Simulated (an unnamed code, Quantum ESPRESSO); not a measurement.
# Al(111) under a row of overlayers, part 2 of 7

Aim: how a monolayer of each of several elements shifts the work function of Al(111).

Quantum ESPRESSO 7.5; plane-wave DFT, PBE, GBRV ultrasoft pseudopotentials; geometry by the unnamed code with PAW datasets.

So far. Step 2 (Relaxation with the unnamed code, clean face):  Held were the atoms numbered 1, 2 and 3; the forces quoted are those on the free ones.

## (3) SCF with pw.x, clean face

The effective screening medium with bc1 puts vacuum on both sides and removes the images along the normal. The slab must sit about z = 0, symmetry is kept, and the .esm1 file holds the planar potential.

Level of this step: plane-wave DFT, PBE, GBRV ultrasoft pseudopotentials (Quantum ESPRESSO 7.5).

clean.esm.in reads:

```
&control
  prefix = 'clean.esm'
  outdir = './out'
  pseudo_dir = './pseudo'
  calculation = 'scf'
  tprnfor = .true.
/
&system
  ibrav = 0
  nat = 5
  ntyp = 1
  ecutwfc = 40
  ecutrho = 200
  occupations = 'smearing'
  smearing = 'mv'
  degauss = 0.02
  assume_isolated = 'esm'
  esm_bc = 'bc1'
/
&electrons
  conv_thr = 1e-07
  mixing_beta = 0.4
  electron_maxstep = 120
  mixing_mode = 'local-TF'
/
ATOMIC_SPECIES
  Al  26.9815  al_pbe_v1.uspp.F.UPF
CELL_PARAMETERS angstrom
  2.86378246382125 0.00000000000000 0.00000000000000
  1.43189123191063 2.48010836458159 0.00000000000000
  0.00000000000000 0.00000000000000 25.35307436090000
ATOMIC_POSITIONS crystal
  Al  0.666666666667 0.666666666667 -0.184741999732
  Al  0.000000000000 0.000000000000 -0.092513792732
  Al  0.333333333333 0.333333333333 -0.000285585732
  Al  0.666666666667 0.666666666667 0.091613756870
  Al  0.000000000000 -0.000000000000 0.184741999732
K_POINTS automatic
  12 12 1 0 0 0
```

Launch:

```bash
$ OMP_NUM_THREADS=1 mpirun -n 2 pw.x -nk 2 -in clean.esm.in > clean.esm.out
```

Log:

```text
Program PWSCF v.7.5 starts
[citation notice left out]

     Parallel version (MPI & OpenMP), running on       2 processor cores
     Number of MPI processes:                 2
     Threads/MPI process:                     1

     MPI processes distributed on     1 nodes
[...]
Current dimensions of program PWSCF are:
     Max number of different atomic species (ntypx) = 10
     Max number of k-points (npk) =  40000
     Max angular momentum in pseudopotentials (lmaxx) =  4
     Message from routine setup:
     using ibrav=0 with symmetry is DISCOURAGED, use correct ibrav instead

     K-points division:     npool     =       2
     Subspace diagonalization in iterative solution of the eigenvalue problem:
     a serial algorithm will be used

     G-vector sticks info
     --------------------
     sticks:   dense  smooth     PW     G-vecs:    dense   smooth      PW
     Sum         409     313    109                57983    41341    7729

     Using Slab Decomposition

     bravais-lattice index     =            0
     lattice parameter (alat)  =       5.4118  a.u.
     unit-cell volume          =    1215.1724 (a.u.)^3
     number of atoms/cell      =            5
     number of atomic types    =            1
     number of electrons       =        15.00
     number of Kohn-Sham states=           12
     kinetic-energy cutoff     =      40.0000  Ry
     charge density cutoff     =     200.0000  Ry
     scf convergence threshold =      1.0E-07
     mixing beta               =       0.4000
     number of iterations used =            8  local-TF  mixing
     Exchange-correlation= SLA  PW   PBE  PBE
                           (   1   4   3   4   0   0   0)

     Effective Screening Medium Method
     =================================
     Boundary Conditions: Vacuum-Slab-Vacuum
     total charge in unit cell        =   0.0000
     grid points for fit at edges     =        4

     celldm(1)=   5.411765  celldm(2)=   0.000000  celldm(3)=   0.000000
     celldm(4)=   0.000000  celldm(5)=   0.000000  celldm(6)=   0.000000

     crystal axes: (cart. coord. in units of alat)
               a(1) = (   1.000000   0.000000   0.000000 )
               a(2) = (   0.500000   0.866025   0.000000 )
               a(3) = (   0.000000   0.000000   8.853003 )

     reciprocal axes: (cart. coord. in units 2 pi/alat)
               b(1) = (  1.000000 -0.577350  0.000000 )
               b(2) = (  0.000000  1.154701  0.000000 )
               b(3) = (  0.000000  0.000000  0.112956 )

     PseudoPot. # 1 for Al read from file:
     ./pseudo/al_pbe_v1.uspp.F.UPF
     Pseudo is Ultrasoft + core correction, Zval =  3.0
     Generated by new atomic code, or converted to UPF format
     Using radial grid of  893 points,  3 beta functions with:
                l(1) =   0
                l(2) =   1
                l(3) =   2
     Q(r) pseudized with  8 coefficients,  rinner =    0.900   0.900   0.900
                                                       0.900   0.900

     atomic species   valence    mass     pseudopotential
     Al                3.00    26.98150     Al( 1.00)

      6 Sym. Ops. (no inversion) found

   Cartesian axes

     site n.     atom                  positions (alat units)
         1        Al     tau(   1) = (   1.0000000   0.5773503  -1.6355215  )
         2        Al     tau(   2) = (   0.0000000   0.0000000  -0.8190249  )
         3        Al     tau(   3) = (   0.5000000   0.2886751  -0.0025283  )
         4        Al     tau(   4) = (   1.0000000   0.5773503   0.8110569  )
         5        Al     tau(   5) = (   0.0000000   0.0000000   1.6355215  )

     number of k points=    19  Marzari-Vanderbilt smearing, width (Ry)=  0.0200
                       cart. coord. in units 2pi/alat
        k(    1) = (   0.0000000   0.0000000   0.0000000), wk =   0.0138889
        k(    2) = (   0.0000000   0.0962250   0.0000000), wk =   0.0833333
        k(    3) = (   0.0000000   0.1924501   0.0000000), wk =   0.0833333
        k(    4) = (   0.0000000   0.2886751   0.0000000), wk =   0.0833333
        k(    5) = (   0.0000000   0.3849002   0.0000000), wk =   0.0833333
        k(    6) = (   0.0000000   0.4811252   0.0000000), wk =   0.0833333
        k(    7) = (   0.0000000  -0.5773503   0.0000000), wk =   0.0416667
        k(    8) = (   0.0833333   0.1443376   0.0000000), wk =   0.0833333
        k(    9) = (   0.0833333   0.2405626   0.0000000), wk =   0.1666667
        k(   10) = (   0.0833333   0.3367877   0.0000000), wk =   0.1666667
[...]
k(   19) = (   0.3333333  -0.5773503   0.0000000), wk =   0.0277778

     Dense  grid:    57983 G-vectors     FFT dimensions: (  25,  25, 216)

     Smooth grid:    41341 G-vectors     FFT dimensions: (  24,  24, 200)

     Initial potential from superposition of free atoms

     starting charge      14.9877, renormalised to      15.0000

     negative rho (up, down):  1.603E-04 0.000E+00
     Starting wfcs are   20 randomized atomic wfcs

     Self-consistent Calculation

     iteration #  1     ecut=    40.00 Ry     beta= 0.40
     Davidson diagonalization with overlap
     ethr =  1.00E-02,  avg # of iterations =  5.1

     negative rho (up, down):  4.172E-06 0.000E+00

     total energy              =     -33.34329044 Ry
     estimated scf accuracy    <       0.20316059 Ry

     iteration #  2     ecut=    40.00 Ry     beta= 0.40
[...]
negative rho (up, down):  2.162E-08 0.000E+00

[...]
total energy              =     -33.47081276 Ry
     estimated scf accuracy    <       0.19271179 Ry

     iteration #  3     ecut=    40.00 Ry     beta= 0.40
[...]
total energy              =     -33.46138138 Ry
     estimated scf accuracy    <       0.11551806 Ry

     iteration #  4     ecut=    40.00 Ry     beta= 0.40
[...]
negative rho (up, down):  7.773E-06 0.000E+00

[...]
total energy              =     -33.46811620 Ry
     estimated scf accuracy    <       0.01383837 Ry

     iteration #  5     ecut=    40.00 Ry     beta= 0.40
[...]
c_bands:  3 eigenvalues not converged
     c_bands:  3 eigenvalues not converged
     c_bands:  3 eigenvalues not converged
     c_bands:  1 eigenvalues not converged
[...]
total energy              =     -33.48531379 Ry
     estimated scf accuracy    <       0.00455436 Ry

     iteration #  6     ecut=    40.00 Ry     beta= 0.40
[...]
c_bands:  3 eigenvalues not converged
     c_bands:  4 eigenvalues not converged
     c_bands:  3 eigenvalues not converged
     c_bands:  1 eigenvalues not converged
[...]
total energy              =     -33.48890187 Ry
     estimated scf accuracy    <       0.00675645 Ry

     iteration #  7     ecut=    40.00 Ry     beta= 0.40
[...]
c_bands:  2 eigenvalues not converged
     c_bands:  1 eigenvalues not converged
[...]
total energy              =     -33.49116295 Ry
     estimated scf accuracy    <       0.04254033 Ry

     iteration #  8     ecut=    40.00 Ry     beta= 0.40
[...]
c_bands:  1 eigenvalues not converged
[...]
total energy              =     -33.48730358 Ry
     estimated scf accuracy    <       0.04521826 Ry

     iteration #  9     ecut=    40.00 Ry     beta= 0.40
[...]
total energy              =     -33.48736666 Ry
     estimated scf accuracy    <       0.01017868 Ry

     iteration # 10     ecut=    40.00 Ry     beta= 0.40
[...]
c_bands:  1 eigenvalues not converged
[...]
negative rho (up, down):  2.059E-06 0.000E+00

[...]
total energy              =     -33.48598681 Ry
     estimated scf accuracy    <       0.00855974 Ry

     iteration # 11     ecut=    40.00 Ry     beta= 0.40
[...]
c_bands:  3 eigenvalues not converged
     c_bands:  1 eigenvalues not converged
[...]
negative rho (up, down):  2.144E-05 0.000E+00

[...]
total energy              =     -33.49043723 Ry
     estimated scf accuracy    <       0.05844247 Ry

     iteration # 12     ecut=    40.00 Ry     beta= 0.40
[...]
c_bands:  1 eigenvalues not converged
[...]
negative rho (up, down):  8.883E-04 0.000E+00

[...]
total energy              =     -33.48256648 Ry
     estimated scf accuracy    <       0.03565953 Ry

     iteration # 13     ecut=    40.00 Ry     beta= 0.40
[...]
c_bands:  4 eigenvalues not converged
[...]
negative rho (up, down):  8.253E-04 0.000E+00

[...]
total energy              =     -33.48595255 Ry
     estimated scf accuracy    <       0.00035602 Ry

     iteration # 14     ecut=    40.00 Ry     beta= 0.40
[...]
c_bands:  1 eigenvalues not converged
     c_bands:  2 eigenvalues not converged
     c_bands:  1 eigenvalues not converged
     c_bands:  2 eigenvalues not converged
     c_bands:  3 eigenvalues not converged
     c_bands:  1 eigenvalues not converged
[...]
negative rho (up, down):  7.225E-04 0.000E+00

[...]
total energy              =     -33.48651787 Ry
     estimated scf accuracy    <       0.00116844 Ry

[...]
iteration # 23     ecut=    40.00 Ry     beta= 0.40
[...]
negative rho (up, down):  2.356E-04 0.000E+00

[...]
total energy              =     -33.48619575 Ry
     estimated scf accuracy    <       0.00001167 Ry

     iteration # 24     ecut=    40.00 Ry     beta= 0.40
[...]
negative rho (up, down):  1.048E-04 0.000E+00

[...]
total energy              =     -33.48618566 Ry
     estimated scf accuracy    <       0.00003904 Ry

     iteration # 25     ecut=    40.00 Ry     beta= 0.40
[...]
negative rho (up, down):  1.312E-04 0.000E+00

[...]
total energy              =     -33.48616730 Ry
     estimated scf accuracy    <       0.00000198 Ry

     iteration # 26     ecut=    40.00 Ry     beta= 0.40
[...]
c_bands:  1 eigenvalues not converged
[...]
negative rho (up, down):  1.698E-04 0.000E+00

[...]
total energy              =     -33.48615935 Ry
     estimated scf accuracy    <       0.00000016 Ry

     iteration # 27     ecut=    40.00 Ry     beta= 0.40
[...]
c_bands:  1 eigenvalues not converged
[...]
negative rho (up, down):  1.654E-04 0.000E+00

[...]
total energy              =     -33.48616073 Ry
     estimated scf accuracy    <       0.00000094 Ry

     iteration # 28     ecut=    40.00 Ry     beta= 0.40
[...]
negative rho (up, down):  1.718E-04 0.000E+00

[...]
total energy              =     -33.48615980 Ry
     estimated scf accuracy    <       0.00000065 Ry

     iteration # 29     ecut=    40.00 Ry     beta= 0.40
[...]
negative rho (up, down):  1.783E-04 0.000E+00

[...]
total energy              =     -33.48615728 Ry
     estimated scf accuracy    <       0.00000121 Ry

     iteration # 30     ecut=    40.00 Ry     beta= 0.40
[...]
negative rho (up, down):  1.863E-04 0.000E+00

[...]
End of self-consistent calculation

          k = 0.0000 0.0000 0.0000 (  5293 PWs)   bands (ev):

   -14.9952 -14.2939 -13.1837 -11.6708  -9.7466  -7.7093  -5.2767  -2.9119
    -1.0822  -0.1108   0.0695   1.5991

          k = 0.0000 0.0962 0.0000 (  5287 PWs)   bands (ev):

   -14.8282 -14.1275 -13.0182 -11.5064  -9.5830  -7.5514  -5.1203  -2.7582
    -0.9242   0.0514   0.2329   1.7517

          k = 0.0000 0.1925 0.0000 (  5235 PWs)   bands (ev):

   -14.3282 -13.6292 -12.5227 -11.0146  -9.0940  -7.0788  -4.6559  -2.3116
    -0.4802   0.4961   0.6882   1.1630

          k = 0.0000 0.2887 0.0000 (  5207 PWs)   bands (ev):

   -13.4982 -12.8023 -11.7007 -10.1996  -8.2869  -6.2967  -3.9230  -2.1311
    -1.3302  -1.1993  -0.2268   0.4223

          k = 0.0000 0.3849 0.0000 (  5190 PWs)   bands (ev):

   -12.3435 -11.6520 -10.5585  -9.0703  -7.1870  -5.2811  -4.6065  -3.9102
    -2.8979  -2.5884  -1.4654  -0.3334

          k = 0.0000 0.4811 0.0000 (  5162 PWs)   bands (ev):

   -10.8718 -10.1875  -9.1089  -7.6685  -7.0361  -6.4560  -5.6454  -5.0680
    -3.7563  -3.7205  -1.9320  -1.2960

[...]
the Fermi energy is    -4.1061 ev

!    total energy              =     -33.48615720 Ry
     estimated scf accuracy    <       0.00000001 Ry
     smearing contrib. (-TS)   =      -0.00036205 Ry
     internal energy E=F+TS    =     -33.48579515 Ry

     The total energy is F=E-TS. E is the sum of the following terms:
     one-electron contribution =     832.96978689 Ry
     hartree contribution      =    -415.62064535 Ry
     xc contribution           =     -21.28282111 Ry
     ewald contribution        =    -429.55211557 Ry

     convergence has been achieved in  30 iterations

     negative rho (up, down):  1.863E-04 0.000E+00

     Forces acting on atoms (cartesian axes, Ry/au):

     atom    1 type  1   force =     0.00000000    0.00000000   -0.00217537
     atom    2 type  1   force =     0.00000000    0.00000000    0.00290893
     atom    3 type  1   force =     0.00000000    0.00000000   -0.00078613
     atom    4 type  1   force =     0.00000000    0.00000000    0.00002948
     atom    5 type  1   force =     0.00000000    0.00000000    0.00005747

     Total force =     0.003717     Total SCF correction =     0.000141

[...]
=------------------------------------------------------------------------------=
   JOB DONE.
=------------------------------------------------------------------------------=
[...]
```

Numbers from this step:

| Quantity | Value |
| --- | --- |
| free energy | -455.6024 eV |
| Fermi energy | -4.106 eV |
| vacuum line at the lower end of the cell, over the Fermi level | 4.108 eV |
| vacuum line at the upper end of the cell, over the Fermi level | 4.104 eV |

The potential energy, planar mean oscillates, so the rows of the table below give means over windows of 2.35 Å about each position, cut where the curve ends. Its maxima inside the range that stand out by 2 % of the span (Å: eV): -3.5: -0.479, -1.2: -0.453, 1.2: -0.504, 3.5: -0.360. Its minima: -4.7: -14.2, -2.4: -14.2, 0.0: -14.2, 2.4: -14.2, 4.7: -14.2.

Electrostatic potential energy of an electron; zero at the Fermi level. Potential energy, planar mean against z; means over each step:

```
 z (Å)  potential energy, planar mean (eV)
-11.50                                4.11
 -9.15                                4.11
 -6.80                                3.27
 -4.46                               -6.66
 -2.11                               -6.71
  0.24                               -6.73
  2.59                               -6.68
  4.94                               -6.21
  7.29                                3.85
  9.64                                4.10
 11.99                                4.10
```

The vacuum levels are read from the outermost 0.7 Å of the cell on either side.

The run needed 30 iterations to bring the estimated error under 1e-07 Ry; the largest force on any atom, held or free, is 0.07 eV/Å.

Inside the slab this potential holds the local part of the pseudopotentials, which can be repulsive at the nuclei; only its value in the vacuum has a meaning of its own.

## (4) Projected density of states, clean face

projwfc.x splits the states by atom and orbital; the spilling says how much the atomic basis misses.

clean.pdos.in reads:

```
&projwfc
  prefix = 'clean.esm'
  outdir = './out'
  filpdos = 'clean.pdos'
  Emin = -12.106
  Emax = -0.106
  DeltaE = 0.1
  ngauss = 0
  degauss = 0.01
/
```

Launch:

```bash
$ OMP_NUM_THREADS=1 mpirun -n 2 projwfc.x -in clean.pdos.in > clean.pdos.out
```

Log:

```text
[banner, memory and clock lines left out]
Program PROJWFC v.7.5 starts

          URL

     ./out/clean.esm.save/

     IMPORTANT: XC functional enforced from input :
     Exchange-correlation= PBE
                           (   1   4   3   4   0   0   0)
     Any further DFT definition will be discarded
     Please, verify this is what you really want

     negative rho (up, down):  1.863E-04 0.000E+00

     Gaussian broadening (read from input): ngauss,degauss=   0    0.010000

     Calling projwave ....

  Problem Sizes
  natomwfc =           20
  nbnd     =           12
  nkstot   =           19
  npwx     =         2646
  nkb      =           45

     Atomic states used for projection
     (read from pseudopotential files):

     state #   1: atom   1 (Al ), wfc  1 (l=0 m= 1)
     state #   2: atom   1 (Al ), wfc  2 (l=1 m= 1)
     state #   3: atom   1 (Al ), wfc  2 (l=1 m= 2)
     state #   4: atom   1 (Al ), wfc  2 (l=1 m= 3)
     state #   5: atom   2 (Al ), wfc  1 (l=0 m= 1)
     state #   6: atom   2 (Al ), wfc  2 (l=1 m= 1)
     state #   7: atom   2 (Al ), wfc  2 (l=1 m= 2)
     state #   8: atom   2 (Al ), wfc  2 (l=1 m= 3)
     state #   9: atom   3 (Al ), wfc  1 (l=0 m= 1)
     state #  10: atom   3 (Al ), wfc  2 (l=1 m= 1)
     state #  11: atom   3 (Al ), wfc  2 (l=1 m= 2)
     state #  12: atom   3 (Al ), wfc  2 (l=1 m= 3)
     state #  13: atom   4 (Al ), wfc  1 (l=0 m= 1)
     state #  14: atom   4 (Al ), wfc  2 (l=1 m= 1)
     state #  15: atom   4 (Al ), wfc  2 (l=1 m= 2)
     state #  16: atom   4 (Al ), wfc  2 (l=1 m= 3)
     state #  17: atom   5 (Al ), wfc  1 (l=0 m= 1)
     state #  18: atom   5 (Al ), wfc  2 (l=1 m= 1)
     state #  19: atom   5 (Al ), wfc  2 (l=1 m= 2)
     state #  20: atom   5 (Al ), wfc  2 (l=1 m= 3)

[... projections of each state ...]
Lowdin Charges:

     Atom #   1: total charge =   2.9436, s =  1.0267,
     Atom #   1: total charge =   2.9436, p =  1.9169, pz=  0.5751, px=  0.6709, py=  0.6709,
     Atom #   2: total charge =   2.9561, s =  0.9417,
     Atom #   2: total charge =   2.9561, p =  2.0143, pz=  0.6756, px=  0.6694, py=  0.6694,
     Atom #   3: total charge =   2.9606, s =  0.9468,
     Atom #   3: total charge =   2.9606, p =  2.0138, pz=  0.6825, px=  0.6657, py=  0.6657,
     Atom #   4: total charge =   2.9565, s =  0.9431,
     Atom #   4: total charge =   2.9565, p =  2.0134, pz=  0.6747, px=  0.6694, py=  0.6694,
     Atom #   5: total charge =   2.9439, s =  1.0294,
     Atom #   5: total charge =   2.9439, p =  1.9146, pz=  0.5724, px=  0.6711, py=  0.6711,
     Spilling Parameter:   0.0160

Note: The following floating-point exceptions are signalling: IEEE_DIVIDE_BY_ZERO IEEE_UNDERFLOW_FLAG
Note: The following floating-point exceptions are signalling: IEEE_DIVIDE_BY_ZERO IEEE_UNDERFLOW_FLAG
```

Numbers from this step:

* spilling of the projection: 0.016

Projected DOS an atom over height of the atomic layer and energy from the Fermi level. Columns are the atomic layers from the bottom up.

Values in states/eV, 22 rows by 5 columns, each cell a mean:
```
0.535 0.419 0.600 0.413 0.540
0.474 0.423 0.304 0.426 0.476
0.447 0.358 0.338 0.359 0.450
0.435 0.368 0.342 0.368 0.436
0.497 0.420 0.419 0.422 0.496
0.540 0.461 0.491 0.461 0.542
0.308 0.232 0.270 0.233 0.309
0.424 0.344 0.349 0.347 0.428
0.318 0.331 0.241 0.335 0.313
0.396 0.364 0.409 0.362 0.396
0.518 0.470 0.562 0.469 0.524
0.294 0.225 0.197 0.228 0.293
0.306 0.336 0.287 0.337 0.304
0.428 0.385 0.374 0.386 0.429
0.250 0.275 0.375 0.270 0.252
0.245 0.223 0.159 0.225 0.243
0.370 0.363 0.335 0.365 0.373
0.203 0.225 0.260 0.224 0.206
0.195 0.242 0.255 0.239 0.195
0.315 0.292 0.258 0.295 0.322
0.156 0.219 0.242 0.215 0.155
0.184 0.230 0.238 0.230 0.187
```
Columns: height of the atomic layer (Å) from -4.68 to 4.68; rows upwards: energy from the Fermi level (eV) from -8.00 to 1.40.

The atomic orbitals miss 1.6 % of the occupied states; for empty states the projections can miss much more.

(Continued in part 3 of 7.)

[Logs are printed without paths, hosts, clocks, repeated set-up lines and the standing remarks that a program may print on its own settings, such as how far it seeks lower states.]

[Hosts, paths, dates, database ids (printed as entryN), source tags and the programs' standing remarks are cut or masked in the printed files.]

[Maps of the electrostatic potential energy from the unnamed code leave out the sawtooth potential of an applied field or a dipole correction, so their vacuum need not be flat; planar profiles and work functions include it.]
